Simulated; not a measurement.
**What do other settings change for twisted 2H-MoS2/Janus WSSe monolayer on bilayer, 38.21° (63 atoms)?**

The cell holds 63 atoms: 14 Mo, 35 S, 7 W and 7 Se. Its edges and angles: a = 8.440 Å, b = 8.440 Å, c = 29.890 Å, α = 90.0°, β = 90.0°, γ = 120.0°. It derives from MoS2 and WSeS. 2H-MoS2 (a = 3.16 Å) under Janus WSSe (a = 3.22 Å), monolayer on bilayer, commensurate cell of 7 unit cells a layer, twist 38.21 deg, both strained to the mean lattice constant; facing planes 3.22, 3.18 Å apart; 14 Å of vacuum; layers as built, displaced by a Gaussian of 0.01 Å. Regions: layer 1, 21 atoms (7 Mo and 14 S); layer 2, 21 atoms (7 Mo and 14 S); layer 3, 21 atoms (7 W, 7 S and 7 Se). Vacuum lies along c.

Geometry: as built.

Reference run: Kohn-Sham DFT, PBE+D3(BJ), PAW (set soft_2, large core), plane waves, cutoff 420 eV, k-mesh 2×2×1, fixed occupations.

```
r.m.s. force component                           : 0.2551 eV/Å
gap (highest filled to lowest empty level) : 1.181 eV
SCF cycles                                       : 16
time                                             : 1.8 min on 8 threads of Arm Neoverse V1, shared host
```

Variants, in no order:
A. k-mesh 3×3×1
B. Γ point alone
C. functional r2SCAN+D3(BJ) (small core, 500 eV)
D. cutoff 600 eV

**Question.** Rank the variants by how far their forces lie from the reference's, least first.

D, A, B, C.

```
                                         variant  Δ force, r.m.s. (meV/Å)  share of r.m.s. force (%)
                                D. cutoff 600 eV                    0.387                      0.152
                                 A. k-mesh 3×3×1                     3.51                       1.38
                                B. Γ point alone                     38.7                       15.2
C. functional r2SCAN+D3(BJ) (small core, 500 eV)                      103                       40.2
```

The slab bears a dipole and has periodic images along its normal, so a spurious field crosses the vacuum.

[Logs are printed without paths, hosts, clocks, repeated set-up lines and the standing remarks that a program may print on its own settings, such as how far it seeks lower states.]

[Hosts, paths, dates, database ids (printed as entryN), source tags and the programs' standing remarks are cut or masked in the printed files.]
